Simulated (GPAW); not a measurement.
**Work function of 1T-VSSe monolayer at several levels**

Wanted: work functions and dipole of 1T-VSSe monolayer, with the cost of each level.

Program: GPAW 26.7.0. Level of theory: GPAW, PAW setups; layer in a repeated cell with vacuum, relaxation of atoms and in-plane cell, in the first sound run; inputs show where later runs differ. Results are calculated unless marked as measured.

## Step 1: Set-up

The cell holds 3 atoms: 1 Se, 1 V and 1 S. Cell: a = 3.250 Å, b = 3.250 Å, c = 17.366 Å, α = 90.0°, β = 90.0°, γ = 120.0°. Vacuum lies along c.

## Step 2: Relaxation

Forces are removed first; all later runs use this geometry.

File run.py:

```python
import json
import numpy as np
from ase import Atoms
from ase.filters import FrechetCellFilter
from ase.optimize import BFGS
from gpaw import GPAW, PW

slab = Atoms(
    ['Se', 'V', 'S'],
    positions=[
        [1.62500, 0.93819, 7.00000],
        [0.00000, 0.00000, 8.79543],
        [-0.00000, 1.87639, 10.36609]],
    cell=[[3.25, 0.0, 0.0], [-1.625, 2.81458, 0.0], [0.0, 0.0, 17.3661]],
    pbc=[True, True, True],
    magmoms=[0.0, 1.0, 0.0])

slab.calc = GPAW(mode=PW(600), xc='PBE', kpts={'size': (12, 12, 1), 'gamma': True},
                 occupations={'name': 'fermi-dirac', 'width': 0.05}, nbands='160%',
                 convergence={'density': 1e-05}, maxiter=200,
                 symmetry={'tolerance': 1e-3}, txt='slab.txt')
result = {}
# The in-plane cell is free; stress needs a cell that repeats along all three vectors
path = []
opt = BFGS(FrechetCellFilter(slab, mask=[1, 1, 0, 0, 0, 1]), maxstep=0.2)
opt.attach(lambda: path.append((slab.get_potential_energy(), slab.positions.tolist(), slab.get_forces().tolist())))
result['relaxed'] = bool(opt.run(fmax=0.02, steps=45))
result['path'] = path
result['cell'] = slab.cell.tolist()
print('in-plane lattice', slab.cell.cellpar().round(4)[[0, 1, 5]])
energy = slab.get_potential_energy()
fermi = slab.calc.get_fermi_level()
v = slab.calc.get_electrostatic_potential().mean((0, 1)) - fermi
n = slab.calc.get_pseudo_density().mean((0, 1))
L = slab.cell[2, 2]
z = np.arange(len(v)) * L / len(v)
low, high = slab.positions[:, 2].min(), slab.positions[:, 2].max()
below, above = np.interp([low - 4.8, high + 4.8], z, v)
slopes = [np.interp(x, z, np.gradient(v, z)) for x in (low - 4.8, high + 4.8)]
eps = np.array([[slab.calc.get_eigenvalues(k, s) for k in range(len(slab.calc.get_ibz_k_points()))]
                for s in range(slab.calc.get_number_of_spins())]) - fermi
top, bottom = eps[eps < 0].max(), eps[eps > 0].min()
dipole = slab.get_dipole_moment()[2]
print(f'energy {energy:.4f} eV, Fermi level {fermi:.4f} eV, dipole {dipole:.5f} e A')
print(f'potential 4.8 A off the faces, from the Fermi level: lower {below:.4f} eV, upper {above:.4f} eV')
print(f'slope of the potential there: lower {slopes[0]:.5f}, upper {slopes[1]:.5f} eV/A')
print(f'nearest levels on the mesh: {top:.4f} and {bottom:.4f} eV')
print('magnetic moment', round(slab.get_magnetic_moment(), 3))
result.update(energy=energy, fermi=fermi, dipole=dipole, below=below, above=above, slopes=slopes, edges=[top, bottom],
              z=z.tolist(), v=v.tolist(), n=n.tolist(), positions=slab.positions.tolist(),
              forces=slab.get_forces(apply_constraint=False).tolist(), moments=slab.get_magnetic_moments().tolist())
json.dump(result, open('result.json', 'w'))
```

Command:

```bash
> OMP_NUM_THREADS=1 OPENBLAS_NUM_THREADS=1 python run.py
```

The program printed:

```text
Step          Energy          fmax
BFGS:    0      -18.162766        1.823699
BFGS:    1      -18.243317        1.506723
BFGS:    2      -18.400490        0.499488
BFGS:    3      -18.412854        0.281643
BFGS:    4      -18.417931        0.238009
BFGS:    5      -18.427482        0.260972
BFGS:    6      -18.430227        0.273460
BFGS:    7      -18.435052        0.145586
BFGS:    8      -18.435763        0.042439
BFGS:    9      -18.435831        0.003260
in-plane lattice [  3.2842   3.2842 120.    ]
energy -18.4302 eV, Fermi level -1.0301 eV, dipole -0.03591 e A
potential 4.8 A off the faces, from the Fermi level: lower 5.1200 eV, upper 5.3098 eV
slope of the potential there: lower -0.04024, upper -0.04008 eV/A
nearest levels on the mesh: -0.1114 and 0.0351 eV
magnetic moment 0.717
```

Run time: 22 min. Hardware: 1 thread of Intel Xeon Platinum 8259CL at 2.50GHz (Skylake/Cascade Lake), shared host; peak memory 0.63 GiB.

This step gave:

* dipole along the normal: -0.03591 e·Å
* levels nearest the Fermi level on the mesh: -0.1114, 0.03512 eV from the Fermi level
* site moments: -0.04686, 0.7060, -0.01732 μB
* sum of the site moments: 0.6418 μB

Electrostatic potential energy of an electron (without an applied field's), less the Fermi level, planar mean against z:

z (Å), electrostatic potential energy of an electron (without an applied field's), less the Fermi level, planar mean (eV) and a bar from the least value:
```
        0        5.2 ##############################
        1        5.2 ##############################
        2        5.1 ##############################
        3        5.1 ##############################
        4        5.0 ##############################
        5        4.9 #############################
        6        3.3 ###########################
        7      -18.1 
        8       -4.2 ##################
        9      -12.4 #######
       10      -14.7 ####
       11        1.7 #########################
       12        5.3 ##############################
       13        5.4 ##############################
       14        5.3 ##############################
       15        5.3 ##############################
       16        5.3 ##############################
       17        5.2 ##############################
```

Table of pseudo valence density, planar mean by z:

| z (Å) | pseudo valence density, planar mean (e/Å³) |
| --- | --- |
| 3.5 | 4.8e-5 |
| 4.0 | 2.1e-4 |
| 4.5 | 9.1e-4 |
| 5.0 | 0.00417 |
| 5.5 | 0.0193 |
| 6.0 | 0.0859 |
| 6.5 | 0.289 |
| 7.0 | 0.286 |
| 7.5 | 0.426 |
| 8.0 | 0.379 |
| 8.5 | 0.999 |
| 9.0 | 1.30 |
| 9.5 | 0.489 |
| 10.0 | 0.444 |
| 10.5 | 0.388 |
| 11.0 | 0.191 |
| 11.5 | 0.0447 |
| 12.0 | 0.00884 |
| 12.5 | 0.00178 |
| 13.0 | 3.8e-4 |
| 13.5 | 8.3e-5 |

Site moment by atom:

| atom | site moment (μB) |
| --- | --- |
| Se1 | -0.047 |
| V2 | 0.706 |
| S3 | -0.017 |

The relaxation lowered the energy of the cell by 0.273 eV (energies extrapolated to zero smearing; the optimiser's log prints free energies). The largest force left on a free atom is 0.0033 eV/Å.

## Step 3: Plane waves, PBE

The work function is the vacuum plateau of the electrostatic potential less the Fermi level; a dipole layer lets the two faces have plateaus of their own.

This step: GPAW, PAW setups; slab in vacuum (GPAW 26.7.0).

The cell differs from the one that the last finished run ended in (c 17.366 → 17.036 Å).

run.py, as its differences from that of step 2:

```diff
@@ -3,4 +3,2 @@
 from ase import Atoms
-from ase.filters import FrechetCellFilter
-from ase.optimize import BFGS
 from gpaw import GPAW, PW
@@ -10,22 +8,15 @@
     positions=[
-        [1.62500, 0.93819, 7.00000],
-        [0.00000, 0.00000, 8.79543],
-        [-0.00000, 1.87639, 10.36609]],
-    cell=[[3.25, 0.0, 0.0], [-1.625, 2.81458, 0.0], [0.0, 0.0, 17.3661]],
-    pbc=[True, True, True],
+        [1.64212, 0.94807, 7.00000],
+        [-0.00000, 0.00000, 8.64217],
+        [-0.00000, 1.89616, 10.03632]],
+    cell=[[3.28424, -0.0, 0.0], [-1.64212, 2.84423, 0.0], [0.0, 0.0, 17.0363]],
+    pbc=[True, True, False],
     magmoms=[0.0, 1.0, 0.0])
 
-slab.calc = GPAW(mode=PW(600), xc='PBE', kpts={'size': (12, 12, 1), 'gamma': True},
+slab.calc = GPAW(mode=PW(400), xc='PBE', kpts={'size': (12, 12, 1), 'gamma': True},
                  occupations={'name': 'fermi-dirac', 'width': 0.05}, nbands='160%',
                  convergence={'density': 1e-05}, maxiter=200,
+                 poissonsolver={'dipolelayer': 'xy'},
                  symmetry={'tolerance': 1e-3}, txt='slab.txt')
 result = {}
-# The in-plane cell is free; stress needs a cell that repeats along all three vectors
-path = []
-opt = BFGS(FrechetCellFilter(slab, mask=[1, 1, 0, 0, 0, 1]), maxstep=0.2)
-opt.attach(lambda: path.append((slab.get_potential_energy(), slab.positions.tolist(), slab.get_forces().tolist())))
-result['relaxed'] = bool(opt.run(fmax=0.02, steps=45))
-result['path'] = path
-result['cell'] = slab.cell.tolist()
-print('in-plane lattice', slab.cell.cellpar().round(4)[[0, 1, 5]])
 energy = slab.get_potential_energy()
```

The program printed:

```text
energy -18.3921 eV, Fermi level -0.9515 eV, dipole -0.02520 e A
potential 4.8 A off the faces, from the Fermi level: lower 4.9740 eV, upper 5.4636 eV
slope of the potential there: lower -0.00011, upper 0.00007 eV/A
nearest levels on the mesh: -0.1088 and 0.0347 eV
magnetic moment 0.717
```

Wall time 73 s (1 thread); peak memory 0.23 GiB.

Numbers from this step:

```yaml
dipole_along_the_normal: -0.02520 e·Å
levels_nearest_the_fermi_level_on_the_mesh: -0.1088, 0.03474 eV from the Fermi level
upper_work_function: 5.464 eV
lower_work_function: 4.974 eV
site_moments: -0.04677, 0.7046, -0.01709 μB
sum_of_the_site_moments: 0.6407 μB
```

Electrostatic potential energy of an electron (without an applied field's), less the Fermi level, planar mean against z:

| z (Å) | electrostatic potential energy of an electron (without an applied field's), less the Fermi level, planar mean (eV) |
| --- | --- |
| 0.0 | 5.22 |
| 0.5 | 4.97 |
| 1.0 | 4.97 |
| 1.5 | 4.97 |
| 2.0 | 4.97 |
| 2.5 | 4.97 |
| 3.0 | 4.97 |
| 3.5 | 4.97 |
| 4.0 | 4.97 |
| 4.5 | 4.94 |
| 5.0 | 4.84 |
| 5.5 | 4.36 |
| 6.0 | 2.20 |
| 6.5 | -6.45 |
| 7.0 | -20.7 |
| 7.5 | -8.24 |
| 8.0 | -5.06 |
| 8.5 | -13.0 |
| 9.0 | -9.79 |
| 9.5 | -6.99 |
| 10.0 | -17.5 |
| 10.5 | -4.85 |
| 11.0 | 3.18 |
| 11.5 | 5.01 |
| 12.0 | 5.37 |
| 12.5 | 5.44 |
| 13.0 | 5.46 |
| 13.5 | 5.46 |
| 14.0 | 5.46 |
| 14.5 | 5.46 |
| 15.0 | 5.46 |
| 15.5 | 5.46 |
| 16.0 | 5.46 |
| 16.5 | 5.46 |

Table of pseudo valence density, planar mean by z:

z (Å), pseudo valence density, planar mean (e/Å³) and a bar from the least value:
```
     0.00       0.00 
     0.64       0.00 
     1.06       0.00 
     1.70       0.00 
     2.34       0.00 
     2.98       0.00 
     3.41       0.00 
     4.05       0.00 
     4.68       0.00 
     5.32       0.02 
     5.75       0.06 #
     6.39       0.32 ######
     7.03       0.22 ####
     7.45       0.45 #########
     8.09       0.49 #########
     8.73       1.55 ##############################
     9.37       0.47 #########
     9.80       0.46 #########
    10.43       0.38 #######
    11.07       0.10 ##
    11.50       0.03 #
    12.14       0.00 
    12.78       0.00 
    13.42       0.00 
    13.84       0.00 
    14.48       0.00 
    15.12       0.00 
    15.76       0.00 
    16.18       0.00 
    16.82       0.00
```

The potential is flat to 1.1e-4 eV/Å where it is read, so the vacuum is wide enough.

## Step 4: Self-consistent run: xc = "revPBE"

The same geometry under revPBE, to see how far the functional moves the levels against the vacuum.

run.py, as its differences from that of step 3:

```diff
@@ -15,3 +15,3 @@
 
-slab.calc = GPAW(mode=PW(400), xc='PBE', kpts={'size': (12, 12, 1), 'gamma': True},
+slab.calc = GPAW(mode=PW(400), xc='revPBE', kpts={'size': (12, 12, 1), 'gamma': True},
                  occupations={'name': 'fermi-dirac', 'width': 0.05}, nbands='160%',
```

The program printed:

```text
energy -17.4514 eV, Fermi level -0.8506 eV, dipole -0.02569 e A
potential 4.8 A off the faces, from the Fermi level: lower 4.8602 eV, upper 5.3594 eV
slope of the potential there: lower -0.00012, upper 0.00007 eV/A
nearest levels on the mesh: -0.1374 and 0.0285 eV
magnetic moment 0.749
```

It took 81 s on 1 thread; peak memory 0.23 GiB.

Numbers from this step:

```yaml
dipole_along_the_normal: -0.02569 e·Å
levels_nearest_the_fermi_level_on_the_mesh: -0.1374, 0.02850 eV from the Fermi level
upper_work_function: 5.359 eV
lower_work_function: 4.860 eV
site_moments: -0.05355, 0.7507, -0.02261 μB
sum_of_the_site_moments: 0.6746 μB
```

The electrostatic potential energy of an electron (without an applied field's), less the Fermi level, planar mean by z:

z (Å), electrostatic potential energy of an electron (without an applied field's), less the Fermi level, planar mean (eV) and a bar from the least value:
```
      0.0        5.1 ##############################
      0.5        4.9 #############################
      1.0        4.9 #############################
      1.5        4.9 #############################
      2.0        4.9 #############################
      2.5        4.9 #############################
      3.0        4.9 #############################
      3.5        4.9 #############################
      4.0        4.9 #############################
      4.5        4.8 #############################
      5.0        4.7 #############################
      5.5        4.3 #############################
      6.0        2.1 ##########################
      6.5       -6.5 ################
      7.0      -20.7 
      7.5       -8.3 ##############
      8.0       -5.1 ##################
      8.5      -13.1 #########
      9.0       -9.9 ############
      9.5       -7.1 ################
     10.0      -17.6 ####
     10.5       -4.9 ##################
     11.0        3.1 ###########################
     11.5        4.9 #############################
     12.0        5.3 ##############################
     12.5        5.3 ##############################
     13.0        5.4 ##############################
     13.5        5.4 ##############################
     14.0        5.4 ##############################
     14.5        5.4 ##############################
     15.0        5.4 ##############################
     15.5        5.4 ##############################
     16.0        5.4 ##############################
     16.5        5.4 ##############################
```

Pseudo valence density, planar mean against z:

| z (Å) | pseudo valence density, planar mean (e/Å³) |
| --- | --- |
| 0.00 | -1.7e-6 |
| 0.64 | 1.9e-6 |
| 1.06 | 2.0e-6 |
| 1.70 | 0 |
| 2.34 | 5.0e-6 |
| 2.98 | 1.6e-5 |
| 3.41 | 5.8e-5 |
| 4.05 | 3.9e-4 |
| 4.68 | 0.00253 |
| 5.32 | 0.0178 |
| 5.75 | 0.0647 |
| 6.39 | 0.316 |
| 7.03 | 0.217 |
| 7.45 | 0.452 |
| 8.09 | 0.485 |
| 8.73 | 1.55 |
| 9.37 | 0.472 |
| 9.80 | 0.464 |
| 10.43 | 0.380 |
| 11.07 | 0.0988 |
| 11.50 | 0.0258 |
| 12.14 | 0.00324 |
| 12.78 | 4.4e-4 |
| 13.42 | 6.4e-5 |
| 13.84 | 1.9e-5 |
| 14.48 | 0 |
| 15.12 | 2.0e-6 |
| 15.76 | 0 |
| 16.18 | -1.6e-6 |
| 16.82 | 1.8e-6 |

Site moment by atom:

| atom | site moment (μB) |
| --- | --- |
| Se1 | -0.054 |
| V2 | 0.751 |
| S3 | -0.023 |

Force by atom:

| atom | x (eV/Å) | y (eV/Å) | z (eV/Å) | size |
| --- | --- | --- | --- | --- |
| Se1 | 0.000 | 0.000 | -0.167 | 0.167 |
| V2 | 0.000 | 0.000 | -0.009 | 0.009 |
| S3 | 0.000 | 0.000 | 0.177 | 0.177 |

The upper face's work function is 5.359 eV, against 5.464 eV in the first plane-wave PBE run at this geometry.

## Step 5: OptPBE vdW: xc = "optPBE-vdW"

The same geometry under optPBE-vdW, to see how far the functional moves the levels against the vacuum (the van der Waals functionals take revPBE setups).

run.py, as its differences from that of step 4:

```diff
@@ -15,3 +15,3 @@
 
-slab.calc = GPAW(mode=PW(400), xc='revPBE', kpts={'size': (12, 12, 1), 'gamma': True},
+slab.calc = GPAW(mode=PW(400), xc='optPBE-vdW', kpts={'size': (12, 12, 1), 'gamma': True},
                  occupations={'name': 'fermi-dirac', 'width': 0.05}, nbands='160%',
```

The program printed:

```text
energy -43.7203 eV, Fermi level -1.1151 eV, dipole -0.02539 e A
potential 4.8 A off the faces, from the Fermi level: lower 5.1971 eV, upper 5.6904 eV
slope of the potential there: lower -0.00017, upper 0.00009 eV/A
nearest levels on the mesh: -0.0954 and 0.0331 eV
magnetic moment 0.711
```

Run time: 1.7 min. Hardware: 1 thread; peak memory 0.35 GiB.

Numbers from this step:

- dipole along the normal: -0.02539 e·Å
- levels nearest the Fermi level on the mesh: -0.09537, 0.03310 eV from the Fermi level
- upper work function: 5.690 eV
- lower work function: 5.197 eV
- site moments: -0.04580, 0.7005, -0.01641 μB
- sum of the site moments: 0.6382 μB

The upper face's work function is 5.690 eV, against 5.464 eV in the first plane-wave PBE run at this geometry.

## Step 6: Self-consistent run: xc = "vdW-DF2"

The same geometry under vdW-DF2, to see how far the functional moves the levels against the vacuum (the van der Waals functionals take revPBE setups).

run.py, as its differences from that of step 5:

```diff
@@ -15,3 +15,3 @@
 
-slab.calc = GPAW(mode=PW(400), xc='optPBE-vdW', kpts={'size': (12, 12, 1), 'gamma': True},
+slab.calc = GPAW(mode=PW(400), xc='vdW-DF2', kpts={'size': (12, 12, 1), 'gamma': True},
                  occupations={'name': 'fermi-dirac', 'width': 0.05}, nbands='160%',
```

The program printed:

```text
energy -154.3308 eV, Fermi level -1.1741 eV, dipole -0.02592 e A
potential 4.8 A off the faces, from the Fermi level: lower 5.3124 eV, upper 5.8160 eV
slope of the potential there: lower -0.00042, upper 0.00022 eV/A
nearest levels on the mesh: -0.1125 and 0.0342 eV
magnetic moment 0.738
```

Wall time 99 s (1 thread); peak memory 0.35 GiB.

Numbers from this step:

- dipole along the normal: -0.02592 e·Å
- levels nearest the Fermi level on the mesh: -0.1125, 0.03421 eV from the Fermi level
- upper work function: 5.816 eV
- lower work function: 5.312 eV
- site moments: -0.04490, 0.7257, -0.01534 μB
- sum of the site moments: 0.6654 μB

Electrostatic potential energy of an electron (without an applied field's), less the Fermi level, planar mean against z:

| z (Å) | electrostatic potential energy of an electron (without an applied field's), less the Fermi level, planar mean (eV) |
| --- | --- |
| 0.0 | 5.56 |
| 0.5 | 5.31 |
| 1.0 | 5.31 |
| 1.5 | 5.31 |
| 2.0 | 5.31 |
| 2.5 | 5.31 |
| 3.0 | 5.31 |
| 3.5 | 5.31 |
| 4.0 | 5.30 |
| 4.5 | 5.27 |
| 5.0 | 5.14 |
| 5.5 | 4.60 |
| 6.0 | 2.32 |
| 6.5 | -6.44 |
| 7.0 | -20.7 |
| 7.5 | -8.38 |
| 8.0 | -5.24 |
| 8.5 | -13.2 |
| 9.0 | -9.87 |
| 9.5 | -7.01 |
| 10.0 | -17.4 |
| 10.5 | -4.74 |
| 11.0 | 3.37 |
| 11.5 | 5.29 |
| 12.0 | 5.70 |
| 12.5 | 5.79 |
| 13.0 | 5.81 |
| 13.5 | 5.81 |
| 14.0 | 5.82 |
| 14.5 | 5.82 |
| 15.0 | 5.82 |
| 15.5 | 5.82 |
| 16.0 | 5.82 |
| 16.5 | 5.82 |

The upper face's work function is 5.816 eV, against 5.464 eV in the first plane-wave PBE run at this geometry.

## Step 7: Self-consistent run: xc = "LDA"

The same geometry under LDA, to see how far the functional moves the levels against the vacuum.

run.py, as its differences from that of step 6:

```diff
@@ -15,3 +15,3 @@
 
-slab.calc = GPAW(mode=PW(400), xc='vdW-DF2', kpts={'size': (12, 12, 1), 'gamma': True},
+slab.calc = GPAW(mode=PW(400), xc='LDA', kpts={'size': (12, 12, 1), 'gamma': True},
                  occupations={'name': 'fermi-dirac', 'width': 0.05}, nbands='160%',
```

The program printed:

```text
energy -20.6063 eV, Fermi level -1.2403 eV, dipole -0.02347 e A
potential 4.8 A off the faces, from the Fermi level: lower 5.2639 eV, upper 5.7200 eV
slope of the potential there: lower -0.00010, upper 0.00006 eV/A
nearest levels on the mesh: -0.0110 and 0.0623 eV
magnetic moment 0.0
```

The job ended after 97 s (1 thread; peak memory 0.22 GiB).

Numbers from this step:

| Quantity | Value |
| --- | --- |
| dipole along the normal | -0.02347 e·Å |
| levels nearest the Fermi level on the mesh | -0.01096, 0.06230 eV from the Fermi level |
| upper work function | 5.720 eV |
| lower work function | 5.264 eV |
| sum of the site moments | 0 μB |

The upper face's work function is 5.720 eV, against 5.464 eV in the first plane-wave PBE run at this geometry.

[end of part 1 of 2]

[Logs are printed without paths, hosts, clocks, repeated set-up lines and the standing remarks that a program may print on its own settings, such as how far it seeks lower states.]

[Hosts, paths, dates, database ids (printed as entryN), source tags and the programs' standing remarks are cut or masked in the printed files.]
